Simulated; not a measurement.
Records of electronic-structure calculations.

```json
{"subject": "Cr2GaCuSn: relaxing a made-up structure", "lattice_ang": [[2.8699, -2.8414, -0.1749], [2.8699, 2.8414, -0.1749], [-3.1364, 0.0, 5.8021]], "atoms": [["Sn", 0.0097, 0.0097, 0.0636], ["Ga", 0.4187, 0.4187, 0.7829], ["Cu", 0.5774, 0.5774, 0.198], ["Cr", 0.7418, 0.247, 0.4803], ["Cr", 0.247, 0.7418, 0.4803]], "method": "DFT, PBE, plane-wave PAW, files of the set soft_1, scalar-relativistic, ferromagnetic start, cell and ions relaxed at zero pressure; PAW set soft_1 (and 1 further level or step)", "program": "unnamed code", "settings_of_one_run": "cutoff 420 eV, 7×7×6 k-mesh, Fermi-Dirac occupations, smearing width 0.05 eV, collinear spin, PAW set soft 1, starting moments 0 0 0.6 3 3 μB", "cost": "2 runs, 7.7 min in all on 4 threads of Arm Neoverse V2, shared host (the runs of this entry)", "notes": "In doubt: warnings of the run leave room for a lower electronic state (in some of the runs), so energies may not be the lowest and differences between runs may mislead. The run is spin-polarised, with a total moment of 7.34 μB a cell (absolute 7.75). The program’s warnings: other magnetic order. Bands cross the Fermi level, so it is a metal or semimetal at this level. The program estimates, without running it, that another magnetic order lies lower than the one relaxed here.", "results": {"space_group_relaxed": "Cm", "conventional_cell": "a = 5.750, b = 5.683, c = 6.042 Å; α = 90.0°, β = 112.0°, γ = 90.0°", "volume_per_atom": "18.30 Å³ (guess 15.82)", "total_moment": "7.34 μB in the cell of 5 atoms"}}
```

[Logs are printed without paths, hosts, clocks, repeated set-up lines and the standing remarks that a program may print on its own settings, such as how far it seeks lower states.]

[Hosts, paths, dates, database ids (printed as entryN), source tags and the programs' standing remarks are cut or masked in the printed files.]
